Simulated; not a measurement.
**SnTe2 monolayer (2H): a soft mode frozen in**

Which phase does SnTe2 monolayer (2H) fall into along its unstable mode, and how much energy does it gain?

Method: DFT PBEsol, scalar-relativistic, plane waves, PAW.

Report form: the programs' logs are mostly left out.

### 1. The structure

The cell holds 3 atoms: 1 Sn and 2 Te. Its edges and angles: a = 3.716 Å, b = 3.716 Å, c = 32.577 Å, α = 90.0°, β = 90.0°, γ = 120.0°. Vacuum lies along c.

### 2. Response at finite wavevector

The cell comes from relaxations at this level that are not shown. Stability and thermal properties need the whole zone. Linear response on a 3×3×1 q mesh gives force constants as far as a supercell of that size would.

File input.yaml:

```yaml
crystal:
  lattice:
    - [3.716222453, 0.0, 0.0]
    - [-1.8581112265, 3.2183430504, 0.0]
    - [0.0, 0.0, 32.5772407938]
  atoms:
    - { symbol: Sn, position: [0.3333333333, 0.6666666667, 0.3069627678] }
    - { symbol: Te, position: [0.6666666667, 0.3333333333, 0.3722905783] }
    - { symbol: Te, position: [0.6666666667, 0.3333333333, 0.2416349573] }
  periodic: [true, true, false]
kpoints:
  mp_grid: { grid: [15, 15, 1] }
hamiltonian:
  xc: pbesol
scf:
  occupations: { method: methfessel_paxton, width: 0.15 }
output:
  eigenvalues: true
phonons:
  method: dfpt
  qmesh: [3, 3, 1]
  temperatures: { t_max: 1000, t_step: 50 }
  qpath:
    path:
      - [0.0, 0.0, 0.0]
      - [0.5, 0.0, 0.0]
      - [0.33333333, 0.33333333, 0.0]
      - [0.0, 0.0, 0.0]
    npoints: 10
```

The run is started by

```bash
> dft run input.yaml --threads 8 --pin off --max-ram 14336MiB --backend cpu --events-out ev --progress --plain --runs-dir out
```

It took 4.6 min on 8 threads of Arm Neoverse V2, shared host; peak memory 3.5 GiB.

This step gave:

```yaml
gap_on_the_k_mesh: 0 eV
sum_rule_residual_before_enforcement: 1.82e-4 eV/Å²
lowest_frequency_on_the_path: -26.44 cm⁻¹
point_group: -6m2
highest_frequency_on_the_path_or_at_a_solved_wavevector: 144.8 cm⁻¹
area_per_atom: 3.987 Å²
highest_optical_mode_at_the_zone_centre_no_lo_to_term: 114.7 cm⁻¹
lowest_optical_zone_centre_mode: 61.53 cm⁻¹
lowest_mode_on_the_q_mesh_acoustic_modes_at_gamma_apart: -24.32 cm⁻¹
```

Frequencies (cm⁻¹) solved at each irreducible wavevector; negative means imaginary. Frequencies by wavevector, by row:

| q in reciprocal lattice units | star | mode 1 | mode 2 | mode 3 | mode 4 | mode 5 | mode 6 | mode 7 | mode 8 | mode 9 |
| --- | --- | --- | --- | --- | --- | --- | --- | --- | --- | --- |
| 0 0 0 | 1 | 0 | 0 | 0 | 61.5 | 61.5 | 93.1 | 93.1 | 106.8 | 114.7 |
| 0 0.3333 0 | 6 | -23.2 | 17.6 | 45.9 | 64.8 | 73.7 | 78.2 | 101.1 | 103.6 | 131.8 |
| 0.3333 0.3333 0 | 2 | -24.3 | 20.8 | 55.4 | 71.5 | 80.2 | 84.7 | 107.4 | 114.8 | 144.8 |

Interpolated from a 3×3×1 q mesh. The phonon branches at the labelled points (cm⁻¹):

| point | branch 1 | branch 2 | branch 3 | branch 4 | branch 5 | branch 6 | branch 7 | branch 8 | branch 9 |
| --- | --- | --- | --- | --- | --- | --- | --- | --- | --- |
| Γ | 0 | 0 | 0 | 62 | 62 | 93 | 93 | 107 | 115 |
| halfway | -18 | 18 | 41 | 62 | 67 | 81 | 98 | 107 | 123 |
| M | -25 | 15 | 48 | 70 | 78 | 80 | 102 | 105 | 140 |
| halfway | -26 | 19 | 52 | 75 | 77 | 82 | 104 | 110 | 142 |
| K | -24 | 21 | 55 | 72 | 80 | 85 | 107 | 115 | 145 |
| halfway | -22 | 20 | 44 | 65 | 70 | 79 | 100 | 106 | 128 |
| Γ | 0 | 0 | 0 | 62 | 62 | 93 | 93 | 107 | 115 |

Symmetry leaves 3 wavevectors to solve. The lowest mode among them, the acoustic zeros apart, lies at q = (0.333, 0.333, 0) and is imaginary, 24.3i cm⁻¹, so the energy falls along it.

### 3. The mode frozen in, largest atomic shift 0 Å

The mode followed lies at q = (0.333, 0.333, 0) with frequency 24.3i cm⁻¹, the softest among the wavevectors solved. At small amplitude the distorted cell has space group no. 150 by a symmetry search on the positions. The undistorted cell that holds it gives the zero of energy on the same k mesh.

System of this step: SnTe2 monolayer (2H). The cell holds 9 atoms: 3 Sn and 6 Te. Its edges and angles: a = 6.437 Å, b = 6.437 Å, c = 32.577 Å, α = 90.0°, β = 90.0°, γ = 60.0°. It derives from SnTe2. Vacuum lies along c.

File input.yaml:

```yaml
crystal:
  lattice:
    - [-5.5743336796, -3.2183430504, 0.0]
    - [-5.5743336796, 3.2183430504, 0.0]
    - [0.0, 0.0, -32.5772407938]
  atoms:
    - { symbol: Sn, position: [0.3333333333, 1.0, 0.6930372322] }
    - { symbol: Sn, position: [0.0, 0.6666666667, 0.6930372322] }
    - { symbol: Sn, position: [0.6666666667, 0.3333333333, 0.6930372322] }
    - { symbol: Te, position: [0.3333333333, 0.6666666667, 0.6277094217] }
    - { symbol: Te, position: [0.0, 0.3333333333, 0.6277094217] }
    - { symbol: Te, position: [0.6666666667, 0.0, 0.6277094217] }
    - { symbol: Te, position: [0.3333333333, 0.6666666667, 0.7583650427] }
    - { symbol: Te, position: [0.0, 0.3333333333, 0.7583650427] }
    - { symbol: Te, position: [0.6666666667, 0.0, 0.7583650427] }
  periodic: [true, true, false]
kpoints:
  mp_grid: { grid: [6, 6, 1] }
hamiltonian:
  xc: pbesol
scf:
  occupations: { method: methfessel_paxton, width: 0.15 }
output:
  forces: true
  stress: true
  eigenvalues: true
```

The job ended after 7.4 s (8 threads; peak memory 3 GiB).

Numbers from this step:

```yaml
energy_from_the_undistorted_cell: 0 meV/atom
```

### 4. The mode frozen in, largest atomic shift 0.32 Å

The atoms are moved along the unstable eigenvector, the largest shift by 0.32 Å, with the cell fixed.

File input.yaml:

```yaml
crystal:
  lattice:
    - [-5.5743336796, -3.2183430504, 0.0]
    - [-5.5743336796, 3.2183430504, 0.0]
    - [0.0, 0.0, -32.5772407938]
  atoms:
    - { symbol: Sn, position: [0.3333333333, 1.0, 0.6930372322] }
    - { symbol: Sn, position: [0.0, 0.6666666667, 0.7028600408] }
    - { symbol: Sn, position: [0.6666666667, 0.3333333333, 0.6832144236] }
    - { symbol: Te, position: [0.292193373, 0.6872366468, 0.6277094217] }
    - { symbol: Te, position: [0.0205692339, 0.3539036643, 0.6277095241] }
    - { symbol: Te, position: [0.6872359006, -0.0411395649, 0.6277093193] }
    - { symbol: Te, position: [0.3744732936, 0.6460966865, 0.7583650427] }
    - { symbol: Te, position: [-0.0205692339, 0.3127630023, 0.7583651451] }
    - { symbol: Te, position: [0.6460974327, 0.0411395649, 0.7583649403] }
  periodic: [true, true, false]
kpoints:
  mp_grid: { grid: [6, 6, 1] }
hamiltonian:
  xc: pbesol
scf:
  occupations: { method: methfessel_paxton, width: 0.15 }
output:
  forces: true
  stress: true
  eigenvalues: true
  write_density: true
  write_potential: true
  elf: true
  volumetric_format: npy
```

It took 12 s on 8 threads; peak memory 3 GiB.

This step gave:

* energy from the undistorted cell: -8.819 meV/atom

The energy, extrapolated to zero smearing, is -8.82 meV/atom against the undistorted cell.

### 5. Energy along the mode, all amplitudes (two of the runs are shown above)

An imaginary frequency means negative curvature, so the energy should fall and then rise again as anharmonic terms take over.

This step gave:

```
depth at the lowest point sampled  : 8.819 meV/atom
largest atomic shift at that point : 0.32 Å
```

The energy from the parent by largest atomic shift:

| largest atomic shift (Å) | energy from the parent (meV/atom) |
| --- | --- |
| 0.000 | 0 |
| 0.040 | -0.226 |
| 0.080 | -0.886 |
| 0.140 | -2.56 |
| 0.220 | -5.56 |
| 0.320 | -8.82 |
| 0.450 | -6.13 |
| 0.600 | 16.2 |

Displacement at unit largest shift by atom:

| atom | x (Å) | y (Å) | z (Å) | size |
| --- | --- | --- | --- | --- |
| Sn1 | 0.00 | 0.00 | 0.00 | 0.00 |
| Sn2 | 0.00 | 0.00 | -1.00 | 1.00 |
| Sn3 | 0.00 | 0.00 | 1.00 | 1.00 |
| Te4 | 0.36 | 0.62 | 0.00 | 0.72 |
| Te5 | -0.72 | 0.00 | 0.00 | 0.72 |
| Te6 | 0.36 | -0.62 | 0.00 | 0.72 |
| Te7 | -0.36 | -0.62 | 0.00 | 0.72 |
| Te8 | 0.72 | 0.00 | 0.00 | 0.72 |
| Te9 | -0.36 | 0.62 | 0.00 | 0.72 |

The lowest of the steps tried is at 0.32 Å, 8.82 meV/atom below the parent; the bottom of the well need not coincide with a step.

### 6. Relaxing from the distorted cell

Starting from the lowest point found, all atoms and the cell are let go, so that strain and other modes of the same symmetry can join in.

input.yaml: that of step 4 with these lines changed.

```diff
@@ -26,5 +26,6 @@
   eigenvalues: true
-  write_density: true
-  write_potential: true
-  elf: true
-  volumetric_format: npy
+relax:
+  adjacent_minimum: "off"
+  f_tol: 0.002
+  max_steps: 120
+  cell: { stress_2d_tol: 0.005 }
```

Elapsed: 81 s, on 8 threads; peak memory 3.2 GiB; 11 min of CPU time.

The steps of the relaxation:

| step | energy less that of the first step (eV) | largest force component (eV/Å) | volume (Å³) |
| --- | --- | --- | --- |
| 1 | 0.0000 | 0.0719 | 1168.88 |
| 2 | -0.0178 | 0.0829 | 1184.01 |
| 3 | -0.0238 | 0.0637 | 1192.62 |
| 4 | -0.0271 | 0.0321 | 1194.47 |
| 5 | -0.0254 | 0.0661 | 1185.51 |
| 6 | -0.0286 | 0.0029 | 1190.19 |
| 7 | -0.0286 | 0.0005 | 1189.84 |
| 8* | -0.0297 | 0.0005 | 1189.84 |

Relaxation steps marked * repeat the geometry before them on a plane-wave basis chosen anew for their cell, so energy and pressure can jump there. Relaxation step 5 was tried and not accepted.

Forces are held to the 6 operations that the run works with; a distortion that breaks them can't arise in this run.

| cell as run | before | after | change |
| --- | --- | --- | --- |
| a (Å) | 6.437 | 6.494 | +0.9 % |
| b (Å) | 6.437 | 6.494 | +0.9 % |

The atoms that moved most (Å, along periodic axes as changes of fractional coordinates times the final cell, across vacuum about the mean position):

| atom | dx | dy | dz | length |
| --- | --- | --- | --- | --- |
| Sn3 | 0.000 | 0.000 | 0.135 | 0.135 |
| Sn2 | 0.000 | 0.000 | -0.135 | 0.135 |
| Te9 | 0.005 | 0.081 | 0.016 | 0.082 |
| Te5 | -0.068 | -0.045 | -0.016 | 0.082 |
| Te8 | 0.068 | -0.045 | 0.016 | 0.082 |
| Te6 | 0.072 | -0.036 | -0.016 | 0.082 |
| Te7 | -0.072 | -0.036 | 0.016 | 0.082 |
| Te4 | -0.005 | 0.081 | -0.016 | 0.082 |

This step gave:

* area per atom: 4.058 Å²

The distorted start has space group P321; the relaxation ends in P321.

### 7. The new phase in its own primitive cell

The relaxed structure is symmetrised, reduced to its primitive cell and relaxed tightly, as its phonons need.

File input.yaml:

```yaml
crystal:
  lattice:
    - [-5.6241034936, -3.247077666, 0.0]
    - [-5.6241034936, 3.247077666, 0.0]
    - [0.0, 0.0, -32.5772407938]
  atoms:
    - { symbol: Sn, position: [0.3333333333, 1.0, 0.6930372322] }
    - { symbol: Sn, position: [0.0, 0.6666666667, 0.7070131264] }
    - { symbol: Sn, position: [0.6666666667, 0.3333333333, 0.679061338] }
    - { symbol: Te, position: [0.2801873579, 0.7000931208, 0.6282064422] }
    - { symbol: Te, position: [0.0334264542, 0.3530528546, 0.6282064422] }
    - { symbol: Te, position: [0.6863861879, -0.0531459754, 0.6282064422] }
    - { symbol: Te, position: [0.3864793087, 0.6469471454, 0.7578680222] }
    - { symbol: Te, position: [-0.0197195213, 0.2999068792, 0.7578680222] }
    - { symbol: Te, position: [0.6332402125, 0.0531459754, 0.7578680222] }
  periodic: [true, true, false]
kpoints:
  mp_grid: { grid: [6, 6, 1] }
hamiltonian:
  xc: pbesol
scf:
  occupations: { method: methfessel_paxton, width: 0.15 }
output:
  forces: true
  stress: true
  eigenvalues: true
relax:
  adjacent_minimum: "off"
  f_tol: 0.001
  max_steps: 60
  cell: { stress_2d_tol: 0.002 }
```

The job ended after 31 s (8 threads; peak memory 3.1 GiB; 4 min of CPU time).

Little changed from the start: no atom moved by 0.005 Å and no cell edge by 0.1 %.

This step gave:

| Item | Value |
| --- | --- |
| area per atom | 4.059 Å² |

The largest force component left is 0.27 meV/Å, within the tolerances set.

### 8. Modes of the new phase, k-mesh 6×6×1

A relaxed structure may still be a saddle point, so its zone-centre modes are computed. No field response is asked, since the mesh shows no gap.

File input.yaml:

```yaml
crystal:
  lattice:
    - [-5.6243302595, -3.2472085893, 0.0]
    - [-5.6243302595, 3.2472085893, 0.0]
    - [0.0, 0.0, -32.5772407938]
  atoms:
    - { symbol: Sn, position: [0.3333333333, 1.0, 0.6930372322] }
    - { symbol: Sn, position: [0.0, 0.6666666667, 0.7070137468] }
    - { symbol: Sn, position: [0.6666666667, 0.3333333333, 0.6790607176] }
    - { symbol: Te, position: [0.2801844882, 0.7000696309, 0.6282091329] }
    - { symbol: Te, position: [0.0334029642, 0.3530792142, 0.6282091329] }
    - { symbol: Te, position: [0.6864125476, -0.0531488451, 0.6282091329] }
    - { symbol: Te, position: [0.3864821784, 0.6469207858, 0.7578653315] }
    - { symbol: Te, position: [-0.0197458809, 0.2999303691, 0.7578653315] }
    - { symbol: Te, position: [0.6332637025, 0.0531488451, 0.7578653315] }
  periodic: [true, true, false]
kpoints:
  mp_grid: { grid: [6, 6, 1] }
hamiltonian:
  xc: pbesol
scf:
  occupations: { method: methfessel_paxton, width: 0.15 }
output:
  eigenvalues: true
phonons:
  method: dfpt
```

It took 17 min on 8 threads; peak memory 9.1 GiB.

Numbers from this step:

* sum-rule residual before enforcement: 1.88e-4 eV/Å²
* point group: 32
* highest optical mode at the zone centre (no LO-TO term): 139.6 cm⁻¹
* lowest optical zone-centre mode: -7.59 cm⁻¹

Patterns of degenerate modes are one choice out of their space. Modes at Γ, with each element's share of the kinetic energy (negative means imaginary):

| mode | frequency (cm⁻¹) | symmetry | Sn % | Te % |
| --- | --- | --- | --- | --- |
| 1 | -7.6 | A2 | 42 | 58 |
| 2 | 0.0 | acoustic | 32 | 68 |
| 3 | 0.0 | acoustic | 32 | 68 |
| 4 | 0.0 | acoustic | 32 | 68 |
| 5 | 24.5 | E | 17 | 83 |
| 6 | 24.5 | E | 17 | 83 |
| 7 | 38.3 | E | 13 | 87 |
| 8 | 38.3 | E | 13 | 87 |
| 9 | 39.3 | A1 | 52 | 48 |
| 10 | 51.1 | E | 10 | 90 |
| 11 | 51.1 | E | 10 | 90 |
| 12 | 65.9 | A2 | 14 | 86 |
| 13 | 66.2 | E | 34 | 66 |
| 14 | 66.2 | E | 34 | 66 |
| 15 | 75.5 | A1 | 5 | 95 |
| 16 | 78.7 | E | 5 | 95 |
| 17 | 78.7 | E | 5 | 95 |
| 18 | 91.5 | A1 | 29 | 71 |
| 19 | 95.2 | A2 | 48 | 52 |
| 20 | 108.9 | E | 63 | 37 |
| 21 | 108.9 | E | 63 | 37 |
| 22 | 111.5 | A1 | 13 | 87 |
| 23 | 120.4 | A2 | 65 | 35 |
| 24 | 122.3 | E | 65 | 35 |
| 25 | 122.3 | E | 65 | 35 |
| 26 | 139.6 | E | 61 | 39 |
| 27 | 139.6 | E | 61 | 39 |

Displacements in mode 5 (24.5 cm⁻¹), the largest set to 1:
```
Sn1 -0.58  0.00  0.00
Sn2  0.19 -0.68  0.00
Sn3  0.19  0.68  0.00
Te4 -0.45  0.94 -0.06
Te5  1.00  0.09  0.29
Te6 -0.46 -0.74 -0.24
Te7 -0.46  0.73 -0.24
Te8  1.00 -0.09  0.29
Te9 -0.44 -0.94 -0.06
```

Displacements in mode 26 (139.6 cm⁻¹), the largest set to 1:
```
Sn1  1.00  0.00  0.00
Sn2 -0.50 -0.95  0.00
Sn3 -0.50  0.95  0.00
Te4 -0.14 -0.31 -0.62
Te5 -0.02 -0.03  0.01
Te6  0.16 -0.27  0.61
Te7  0.16  0.27  0.61
Te8 -0.02  0.03  0.01
Te9 -0.14  0.31 -0.62
```

Before it was imposed, the acoustic sum rule was missed by 1.9e-4 eV/Å². Small misses are needed for a sound result but don't prove that mesh and cutoff are converged. The lowest optical mode is slightly imaginary, 7.6i cm⁻¹, too near zero to call.

### 9. Outcome

| Property | Result |
| --- | --- |
| unstable mode of the parent | q = (0.333, 0.333, 0), 24i cm⁻¹ |
| depth at the lowest point sampled | 8.82 meV/atom |
| largest atomic shift at that point | 0.32 Å |
| space group reached (within 0.01 Å) | P321 |
| energy gained over the parent (first relaxation, on the mesh of the frozen mode) | 12.4 meV/atom |
| area per atom, phase reached | 4.06 Å² |
| lowest optical zone-centre mode, phase reached | -7.6 cm⁻¹ |
| highest optical mode at the zone centre (no LO-TO term), phase reached | 140 cm⁻¹ |

Along this mode the structure falls into P321, 12.4 meV/atom below the parent. At the parent's cell the well is 8.819 meV/atom deep on the steps tried, with its lowest point at a shift of 0.32 Å. Relaxing atoms and cell changes the gain by +3.54 meV/atom against the lowest step (energies at zero smearing). The lowest mode at the zone centre of the new cell, 7.6i cm⁻¹, is too near zero to call. Each path keeps the symmetry of its pattern, so a lower phase may lie along a pattern not tried. With no gap, or one that is small against the smearing, the frequencies hang on the k mesh and the smearing, most of all near Kohn anomalies. In a sheet or slab the interpolated bending branch near Γ is rough, since the rotational sum rule isn't imposed. An optical mode within 15 cm⁻¹ of zero is at the mercy of small errors in the force constants, and even its sign is uncertain. Spin-orbit coupling is left out, which can matter for the heavy elements here. A phonon run warned that its eigensolver left some bands unconverged in a pass. The starting cell was built on a prototype and not taken from a measurement.

[Logs are printed without paths, hosts, clocks, repeated set-up lines and the standing remarks that a program may print on its own settings, such as how far it seeks lower states.]

[Hosts, paths, dates, database ids (printed as entryN), source tags and the programs' standing remarks are cut or masked in the printed files.]
